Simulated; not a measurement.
## Simulated STM of Ag(100)-p(2x2)-C, hollow site

Aim: Tersoff-Hamann images and vacuum spectra of Ag(100)-p(2x2)-C, hollow site.

Method: plane-wave DFT, PBE-D3(BJ), built-in PAW, in the first sound run; inputs show where later runs differ.

Report form: the programs' logs are mostly left out.

**1. The starting structure**

The cell holds 17 atoms: 16 Ag and 1 C. Cell: a = 5.784 Å, b = 5.784 Å, c = 24.082 Å, α = 90.0°, β = 90.0°, γ = 90.0°. Vacuum lies along c.

**2. Relaxation**

The structure is relaxed first, because levels and dipoles at a surface follow the positions of the outer atoms.

input.yaml

```yaml
crystal:
  lattice:
    - [5.7841334701, 0.0, 0.0]
    - [0.0, 5.7841334701, 0.0]
    - [0.0, 0.0, 24.082332571]
  atoms:
    - { symbol: Ag, position: [0.25, 0.25, 0.3529558432] }
    - { symbol: Ag, position: [0.25, 0.75, 0.3529558432] }
    - { symbol: Ag, position: [0.75, 0.25, 0.3529558432] }
    - { symbol: Ag, position: [0.75, 0.75, 0.3529558432] }
    - { symbol: Ag, position: [0.0, 0.0, 0.4378728667] }
    - { symbol: Ag, position: [0.0, 0.5, 0.4378728667] }
    - { symbol: Ag, position: [0.5, 0.0, 0.4378728667] }
    - { symbol: Ag, position: [0.5, 0.5, 0.4378728667] }
    - { symbol: Ag, position: [0.25, 0.25, 0.5227898902] }
    - { symbol: Ag, position: [0.25, 0.75, 0.5227898902] }
    - { symbol: Ag, position: [0.75, 0.25, 0.5227898902] }
    - { symbol: Ag, position: [0.75, 0.75, 0.5227898902] }
    - { symbol: Ag, position: [0.0, 0.0, 0.6077069136] }
    - { symbol: Ag, position: [0.0, 0.5, 0.6077069136] }
    - { symbol: Ag, position: [0.5, 0.0, 0.6077069136] }
    - { symbol: Ag, position: [0.5, 0.5, 0.6077069136] }
    - { symbol: C, position: [0.25, 0.25, 0.6470441568] }
kpoints:
  mp_grid: { grid: [5, 5, 1] }
hamiltonian:
  xc: pbe
  dispersion: d3bj
scf:
  occupations: { method: fermi_dirac, width: 0.1 }
  convergence: { dr2_threshold: 1.0e-08 }
efield:
  axis: 3
  dipole_correction: true
  ramp_position: 0.97
  ramp_width: 0.06
relax:
  f_tol: 0.015
  max_steps: 90
  constraints: [{ sites: [0, 1, 2, 3, 4, 5, 6, 7] }]
output:
  write_potential: true
  write_density: true
  volumetric_format: npy
```

On the command line:

```console
$ dft run input.yaml --threads 4 --pin off --max-ram 12288MiB --backend cpu --events-out ev --progress --plain --runs-dir out
```

It took 91 s on 4 threads of Intel Xeon Platinum 8488C (Sapphire Rapids), shared host; peak memory 3.1 GiB.

The steps of the relaxation:

```
step  energy less that of the first step (eV)  largest force component (eV/Å)
   1                                   0.0000                          1.2209
   2                                  -0.1981                          0.8195
   3                                  -0.3191                          0.1789
   4                                  -0.3526                          0.1022
   5                                  -0.3657                          0.0383
   6                                  -0.3664                          0.0038
```

The run keeps the 8 symmetry operations that it works with, so distortions that break them were not tested.

The atoms that moved most (Å):

```
atom      dx      dy      dz  length
 C17   0.000   0.000  -0.641   0.641
Ag13  -0.052  -0.052   0.083   0.111
Ag15   0.052  -0.052   0.083   0.111
Ag14  -0.052   0.052   0.083   0.111
Ag16   0.052   0.052   0.083   0.111
Ag12   0.000   0.000   0.035   0.035
 Ag9   0.000   0.000   0.018   0.018
```

This step gave:

```yaml
energy_at_zero_smearing: -121699.7245 eV
work_function_upper_face: 4.803 eV
work_function_lower_face: 4.331 eV
dipole_along_the_normal: -0.08714 e·Å
step_between_the_vacuum_levels: 0.4713 eV
```

The relaxation took 6 steps and lowered the energy by 0.37 eV; the largest force on the free atoms ends at 0.0038 eV/Å.

The work function of the upper face is 4.80 eV.

**3. Band densities for the images**

This step: plane-wave DFT, PBE-D3(BJ), built-in PAW; Tersoff-Hamann images.

In the Tersoff-Hamann model the current follows the density of the states between the Fermi level and the bias, at the tip's place. That density is a faint tail, so the mesh is dense, empty bands are added and converged tightly, and narrow windows give the spectrum.

input.yaml

```yaml
crystal:
  lattice:
    - [5.7841334701, 0.0, 0.0]
    - [0.0, 5.7841334701, 0.0]
    - [0.0, 0.0, 24.082332571]
  atoms:
    - { symbol: Ag, position: [0.25, 0.25, 0.3529558432] }
    - { symbol: Ag, position: [0.25, 0.75, 0.3529558432] }
    - { symbol: Ag, position: [0.75, 0.25, 0.3529558432] }
    - { symbol: Ag, position: [0.75, 0.75, 0.3529558432] }
    - { symbol: Ag, position: [0.0, 0.0, 0.4378728667] }
    - { symbol: Ag, position: [0.0, 0.5, 0.4378728667] }
    - { symbol: Ag, position: [0.5, 0.0, 0.4378728667] }
    - { symbol: Ag, position: [0.5, 0.5, 0.4378728667] }
    - { symbol: Ag, position: [0.25, 0.25, 0.5235330505] }
    - { symbol: Ag, position: [0.25, 0.75, 0.5227712915] }
    - { symbol: Ag, position: [0.75, 0.25, 0.5227712915] }
    - { symbol: Ag, position: [0.75, 0.75, 0.5242610026] }
    - { symbol: Ag, position: [-0.0089396605, -0.0089396605, 0.6111514318] }
    - { symbol: Ag, position: [-0.0089396605, 0.5089396605, 0.6111514318] }
    - { symbol: Ag, position: [0.5089396605, -0.0089396605, 0.6111514318] }
    - { symbol: Ag, position: [0.5089396605, 0.5089396605, 0.6111514318] }
    - { symbol: C, position: [0.25, 0.25, 0.6204088053] }
kpoints:
  mp_grid: { grid: [10, 10, 1] }
hamiltonian:
  xc: pbe
  dispersion: d3bj
scf:
  occupations: { method: fermi_dirac, width: 0.05 }
  convergence: { dr2_threshold: 1.0e-09 }
  n_extra_bands: 33
efield:
  axis: 3
  dipole_correction: true
  ramp_position: 0.97
  ramp_width: 0.06
output:
  band_densities:
    - { e_range: [-0.1, 0] }
    - { e_range: [-0.5, 0] }
    - { e_range: [-1.0, 0] }
    - { e_range: [0, 0.1] }
    - { e_range: [0, 0.5] }
    - { e_range: [0, 1.0] }
    - { e_range: [-2.0, -1.8] }
    - { e_range: [-1.8, -1.6] }
    - { e_range: [-1.6, -1.4] }
    - { e_range: [-1.4, -1.2] }
    - { e_range: [-1.2, -1.0] }
    - { e_range: [-1.0, -0.8] }
    - { e_range: [-0.8, -0.6] }
    - { e_range: [-0.6, -0.4] }
    - { e_range: [-0.4, -0.2] }
    - { e_range: [-0.2, 0.0] }
    - { e_range: [0.0, 0.2] }
    - { e_range: [0.2, 0.4] }
    - { e_range: [0.4, 0.6] }
    - { e_range: [0.6, 0.8] }
    - { e_range: [0.8, 1.0] }
    - { e_range: [1.0, 1.2] }
    - { e_range: [1.2, 1.4] }
    - { e_range: [1.4, 1.6] }
    - { e_range: [1.6, 1.8] }
    - { e_range: [1.8, 2.0] }
  band_residual_tolerance: 0.0001
  dos: { projected: true, e_range: [-5, 4] }
  write_potential: true
  write_density: true
  volumetric_format: npy
```

Run time: 93 s. Hardware: 4 threads; peak memory 4.9 GiB.

This step gave:

```
energy at zero smearing        : -121699.8119 eV
work function, upper face      : 4.824 eV
work function, lower face      : 4.353 eV
dipole along the normal        : -0.08721 e·Å
decay constant at -0.1 V       : 1.243 Å⁻¹
decay constant at -0.5 V       : 1.185 Å⁻¹
decay constant at -1 V         : 1.201 Å⁻¹
decay constant at +0.1 V       : 1.143 Å⁻¹
decay constant at +0.5 V       : 1.164 Å⁻¹
decay constant at +1 V         : 1.169 Å⁻¹
step between the vacuum levels : 0.4717 eV
```

Tip height over the top atom over a1 and a2. Constant current at the density 4.825e-07 e/Å^3, sample bias +0.1 V.

Values in Å, 12 rows by 16 columns, each cell a mean:
```
4.47 4.49 4.50 4.51 4.51 4.51 4.50 4.49 4.47 4.45 4.43 4.42 4.41 4.42 4.43 4.45
4.44 4.45 4.46 4.47 4.47 4.47 4.46 4.45 4.44 4.42 4.41 4.40 4.40 4.40 4.41 4.43
4.43 4.44 4.44 4.45 4.45 4.44 4.44 4.44 4.42 4.41 4.40 4.39 4.39 4.39 4.40 4.41
4.43 4.44 4.45 4.46 4.46 4.46 4.45 4.44 4.43 4.42 4.41 4.40 4.39 4.40 4.41 4.42
4.46 4.48 4.49 4.49 4.50 4.49 4.49 4.47 4.46 4.44 4.42 4.41 4.41 4.41 4.42 4.44
4.49 4.52 4.53 4.54 4.55 4.54 4.53 4.51 4.49 4.46 4.44 4.43 4.42 4.43 4.45 4.47
4.53 4.56 4.59 4.60 4.61 4.60 4.58 4.56 4.52 4.49 4.46 4.44 4.44 4.44 4.47 4.50
4.56 4.59 4.62 4.64 4.64 4.63 4.61 4.59 4.54 4.51 4.47 4.45 4.44 4.45 4.48 4.51
4.57 4.60 4.63 4.65 4.66 4.65 4.63 4.60 4.55 4.51 4.48 4.45 4.44 4.46 4.48 4.52
4.56 4.60 4.63 4.64 4.65 4.64 4.62 4.59 4.55 4.51 4.48 4.45 4.44 4.46 4.48 4.52
4.54 4.57 4.60 4.62 4.62 4.61 4.60 4.57 4.53 4.50 4.47 4.45 4.44 4.45 4.47 4.50
4.51 4.54 4.56 4.57 4.58 4.57 4.55 4.53 4.50 4.48 4.45 4.43 4.43 4.44 4.46 4.48
```
Columns: a1 from 0 to 0.95; rows upwards: a2 from 0 to 0.95.

Tip height over the top atom over a1 and a2. Constant current at the density 6.942e-05 e/Å^3, sample bias +0.5 V.

Ten even steps from '_' (2.88 Å) to '@' (3.11 Å):
```
******++++++++++******++++==------==++++
++++====------====++++++==----------==++
====--::......::--======----::::::----==
----::..______..::--------::::::::::----
--::::..______..::::------::::::::::----
----::..______..::--------::::::::::----
====--::......::--======----::::::----==
++++====------====++++++==----------==++
******++++++++++******++++==------==++++
**######******######****++==------==++**
####%%%%######%%%%####**++==--::--==++**
##%%%%%%%%%%%%%%%%%%##**==--::::::--==**
##%%%%@@@@@@@@@@%%%%##++==::......::==++
**##%%@@@@@@@@@@%%##**++--..______..--++
**##%%@@@@@@@@@@%%##**++--..______..--++
**##%%@@@@@@@@@@%%##**++--..______..--++
##%%%%@@@@@@@@@@%%%%##++==::......::==++
##%%%%%%%%%%%%%%%%%%##**==--::::::--==**
####%%%%######%%%%####**++==--::--==++**
**######******######****++==------==++**
```
Columns: a1 from 0 to 0.95; rows upwards: a2 from 0 to 0.95.

Tip height over the top atom over a1 and a2. Constant current at the density 1.096e-04 e/Å^3, sample bias -0.5 V.

Ten even steps from '0' (2.78 Å) to '9' (3.23 Å):
```
44444444444444434444
44332223344444444444
43221112234444444444
33210001233444444444
32110001123344444443
33210001233444444444
43221112234444444444
44332223344444444444
44444444444444434444
55555555555444333444
55667776655443323344
56778887765432212234
56789998765432111234
57899999875421000124
57899999875421000124
57899999875421000124
56789998765432111234
56778887765432212234
55667776655443323344
55555555555444333444
```
Columns: a1 from 0 to 0.95; rows upwards: a2 from 0 to 0.95.

Tip height over the top atom over a1 and a2. Constant current at the density 3.217e-06 e/Å^3, sample bias -0.5 V.

Values in Å, 12 rows by 16 columns, each cell a mean:
```
4.49 4.49 4.49 4.49 4.49 4.49 4.49 4.49 4.49 4.49 4.48 4.48 4.48 4.48 4.48 4.49
4.47 4.47 4.46 4.45 4.45 4.45 4.46 4.47 4.48 4.48 4.48 4.49 4.49 4.49 4.48 4.48
4.47 4.45 4.44 4.43 4.42 4.43 4.44 4.45 4.47 4.48 4.49 4.49 4.49 4.49 4.48 4.48
4.47 4.46 4.45 4.44 4.43 4.44 4.45 4.46 4.47 4.48 4.48 4.49 4.49 4.49 4.48 4.48
4.48 4.48 4.48 4.47 4.47 4.47 4.48 4.48 4.48 4.49 4.48 4.48 4.48 4.48 4.48 4.49
4.50 4.51 4.51 4.52 4.52 4.52 4.51 4.51 4.50 4.49 4.48 4.47 4.47 4.47 4.48 4.49
4.52 4.54 4.55 4.56 4.57 4.56 4.55 4.54 4.51 4.49 4.47 4.46 4.45 4.46 4.47 4.49
4.53 4.56 4.58 4.59 4.60 4.59 4.58 4.55 4.52 4.49 4.46 4.44 4.43 4.44 4.46 4.49
4.53 4.57 4.59 4.61 4.61 4.61 4.59 4.56 4.52 4.49 4.45 4.43 4.42 4.43 4.46 4.49
4.53 4.56 4.59 4.60 4.61 4.60 4.58 4.56 4.52 4.49 4.46 4.44 4.43 4.44 4.46 4.49
4.52 4.55 4.56 4.58 4.58 4.57 4.56 4.54 4.51 4.49 4.47 4.45 4.44 4.45 4.47 4.49
4.51 4.52 4.53 4.54 4.54 4.54 4.53 4.52 4.50 4.49 4.48 4.47 4.46 4.47 4.48 4.49
```
Columns: a1 from 0 to 0.95; rows upwards: a2 from 0 to 0.95.

Density over a1 and a2. Constant height 4.5 Å over the top atom, sample bias -0.5 V.

Ten even steps from '_' (2.68 × 1e-6 e/Å³) to '@' (4.29 × 1e-6 e/Å³):
```
----------------------::::::::::::::::::
::::::::......::::::::::::::::::::::::::
::......______......::::::::::::::::::::
......__________......::::::::::::::::::
....______________....::::::::::::::::::
......__________......::::::::::::::::::
::......______......::::::::::::::::::::
::::::::......::::::::::::::::::::::::::
----------------------::::::::::::::::::
----==============------::::......::::--
--==++++******++++==----::..........::--
==++**##########**++==--::....__....::--
==++##%%%%@@%%%%##++==--::..______..::--
==**##%%@@@@@@%%##**==--..__________..--
==**##@@@@@@@@@@##**==--..__________..--
==**##%%@@@@@@%%##**==--..__________..--
==++##%%%%@@%%%%##++==--::..______..::--
==++**##########**++==--::....__....::--
--==++++******++++==----::..........::--
----==============------::::......::::--
```
Columns: a1 from 0 to 0.95; rows upwards: a2 from 0 to 0.95.

The local density of states 4 A over the top atom by energy, zero at the Fermi level; values in e/(Å³ eV):

```
energy (eV)  mean over the cell  over C (atom 17)  over Ag (atom 13)
      -1.90              3.4e-6            2.0e-6             3.6e-6
      -1.70              3.0e-6            2.4e-6             3.2e-6
      -1.50              3.1e-6            2.0e-6             3.2e-6
      -1.30              6.8e-6            2.2e-6             7.1e-6
      -1.10              9.6e-6            1.1e-5             1.0e-5
      -0.90              1.3e-5            1.4e-5             1.3e-5
      -0.70              1.5e-5            2.0e-5             1.5e-5
      -0.50              9.6e-6            1.1e-5             1.0e-5
      -0.30              1.8e-5            2.0e-5             1.8e-5
      -0.10              3.2e-5            5.5e-5             3.3e-5
      -0.05              1.5e-5            3.7e-5             1.5e-5
       0.05              1.5e-5            2.4e-5             1.5e-5
       0.10              1.0e-5            1.3e-5             1.1e-5
       0.30              9.3e-6            1.2e-5             9.7e-6
       0.50              2.0e-5            2.9e-5             2.1e-5
       0.70              6.0e-6            6.5e-6             5.8e-6
       0.90              7.0e-6            1.1e-5             7.0e-6
       1.10              2.9e-5            2.0e-5             3.1e-5
       1.30              4.5e-5            5.7e-6             4.6e-5
       1.50              1.8e-5            7.7e-6             1.8e-5
       1.70              5.7e-5            2.8e-5             5.9e-5
       1.90              1.9e-5            7.5e-6             2.0e-5
```

States from 0 to 0.1 eV. Table of planar mean of the window's density by height over the top atom:

```
height over the top atom (Å)  planar mean of the window's density (e/Å³)
                        1.50                                      3.1e-4
                        1.75                                      1.9e-4
                        2.00                                      1.2e-4
                        2.25                                      7.1e-5
                        2.50                                      4.2e-5
                        2.75                                      2.5e-5
                        3.00                                      1.4e-5
                        3.25                                      8.3e-6
                        3.50                                      4.8e-6
                        3.75                                      2.7e-6
                        4.00                                      1.5e-6
                        4.25                                      8.6e-7
                        4.50                                      4.8e-7
                        4.75                                      2.7e-7
                        5.00                                      1.5e-7
                        5.25                                      8.3e-8
                        5.50                                      4.6e-8
                        5.75                                      2.6e-8
                        6.00                                      1.4e-8
                        6.25                                      7.9e-9
                        6.50                                      4.3e-9
                        6.75                                      2.4e-9
                        7.00                                      1.3e-9
                        7.25                                     7.2e-10
```

Projected DOS per atom over height of the atomic layer and energy from the Fermi level. Layers: Ag4 Ag4 Ag4 Ag4C from below.

Values in states/eV, 22 rows by 4 columns, each cell a mean:
```
0.17 0.15 0.14 0.18
0.31 0.16 0.15 0.26
0.20 0.12 0.12 0.18
0.12 0.12 0.13 0.27
0.10 0.13 0.11 0.14
0.16 0.18 0.17 0.24
0.18 0.21 0.18 0.28
0.19 0.16 0.21 0.29
0.21 0.19 0.18 0.31
0.23 0.18 0.17 0.31
0.29 0.19 0.18 0.35
0.25 0.20 0.20 0.56
0.27 0.22 0.21 0.42
0.23 0.20 0.22 0.33
0.28 0.23 0.24 0.30
0.28 0.19 0.21 0.23
1.63 1.33 1.07 0.51
4.65 4.22 3.42 2.00
4.10 2.16 3.21 2.91
4.22 2.29 2.62 3.11
3.58 3.45 3.32 3.27
2.22 2.63 2.78 2.09
```
Columns: height of the atomic layer (Å) from 8.5 to 14.8; rows upwards: energy from the Fermi level (eV) from -4.97 to 3.92.

Band density in the ca plane at fractional y = 0.250, with atoms of Ag and C within 0.2 Å of it.

Ten steps, logarithmic in the rise over the least value, from '0' (0.00 × 1e-2 Å⁻³) to '9' (7.55 × 1e-2 Å⁻³), each cell a mean:
```
12332221111122222110001111000000000000000000
23332121111223321110000000000000000000000000
23434422101223344321000000000000000000000000
23435532101233355421000000000000000000000000
23434422101223344321000000000000000000000000
23332121111223321210000000000000000000000000
12332221111122222111001111100000000000000000
12222221111122112222111222110000000000000000
12222111011221012333333444210000000000000000
12322211011222233334565776421000000000000000
12334431001223456635798997531000000000000000
12334431001223456635798997531000000000000000
12322211011222233334565776421000000000000000
12222111011221012333333444210000000000000000
12222221111122112222111222110000000000000000
```
Columns run along c (16.0 Å, from fractional 0.28 to 0.95 of the cell), rows up along a (5.8 Å). Atoms in or near the plane, at fractional coordinates: Ag at (0.35, 0.25), Ag at (0.35, 0.75), Ag at (0.52, 0.25), Ag at (0.52, 0.75), C at (0.62, 0.25).

Band density in the ca plane at fractional y = 0.250, with atoms of Ag and C within 0.2 Å of it.

Ten steps, logarithmic in the rise over the least value, from '0' (0.00 Å⁻³) to '9' (0.23 Å⁻³), each cell a mean:
```
22333322222232222211111111100000000000000000
23333322222233333321001111100000000000000000
23445532222233455531001111000000000000000000
24446653222233467531000111000000000000000000
23445532222233455431001111000000000000000000
23333322222233333321001111100000000000000000
22333322222232222211111121110000000000000000
22333322222332222222222232210000000000000000
22333322223333223333444454311000000000000000
23333422223333344434676776421000000000000000
23435642123344566745799997531000000000000000
23445642123344566745799997531000000000000000
23333422223333344434676776421000000000000000
22333322223333223333444444311000000000000000
22333322222332222222222222210000000000000000
```
Columns run along c (16.0 Å, from fractional 0.28 to 0.95 of the cell), rows up along a (5.8 Å). Atoms in or near the plane, at fractional coordinates: Ag at (0.35, 0.25), Ag at (0.35, 0.75), Ag at (0.52, 0.25), Ag at (0.52, 0.75), C at (0.62, 0.25).

Band density in the ca plane at fractional y = 0.250, with atoms of Ag and C within 0.2 Å of it.

Ten steps, logarithmic in the rise over the least value, from '0' (0.00 Å⁻³) to '9' (0.46 Å⁻³), each cell a mean:
```
12333322222233222222222222110000000000000000
12333322222233333221122221100000000000000000
23335532222233355421111111100000000000000000
23446653222233467531111111000000000000000000
23335532222233355421111111100000000000000000
12333322222233333221122221100000000000000000
12333322222233222222222222110000000000000000
12233222222232222222333333210000000000000000
12233322222332223333455554310000000000000000
12334422222333344434677875421000000000000000
12335642122333467745789996421000000000000000
12335642122333467745789996421000000000000000
12334422222333344434677875421000000000000000
12233222222332223333455554310000000000000000
12233222222232222222333333210000000000000000
```
Columns run along c (16.0 Å, from fractional 0.28 to 0.95 of the cell), rows up along a (5.8 Å). Atoms in or near the plane, at fractional coordinates: Ag at (0.35, 0.25), Ag at (0.35, 0.75), Ag at (0.52, 0.25), Ag at (0.52, 0.75), C at (0.62, 0.25).

By hand: a state at energy E under a flat barrier decays with κ = 0.512 √(barrier in eV) Å⁻¹. For the window at +0.1 V the mean barrier is 4.82 − (+0.05) = 4.77 eV, so κ = 1.12 Å⁻¹ for states at the zone centre; the fit gives 1.14 Å⁻¹. It is larger, as for states with momentum along the surface, which decay faster.

Over the biases and setpoints the corrugation runs from 0.15 to 0.81 Å.

(Continued in part 2 of 2.)

[Logs are printed without paths, hosts, clocks, repeated set-up lines and the standing remarks that a program may print on its own settings, such as how far it seeks lower states.]

[Hosts, paths, dates, database ids (printed as entryN), source tags and the programs' standing remarks are cut or masked in the printed files.]
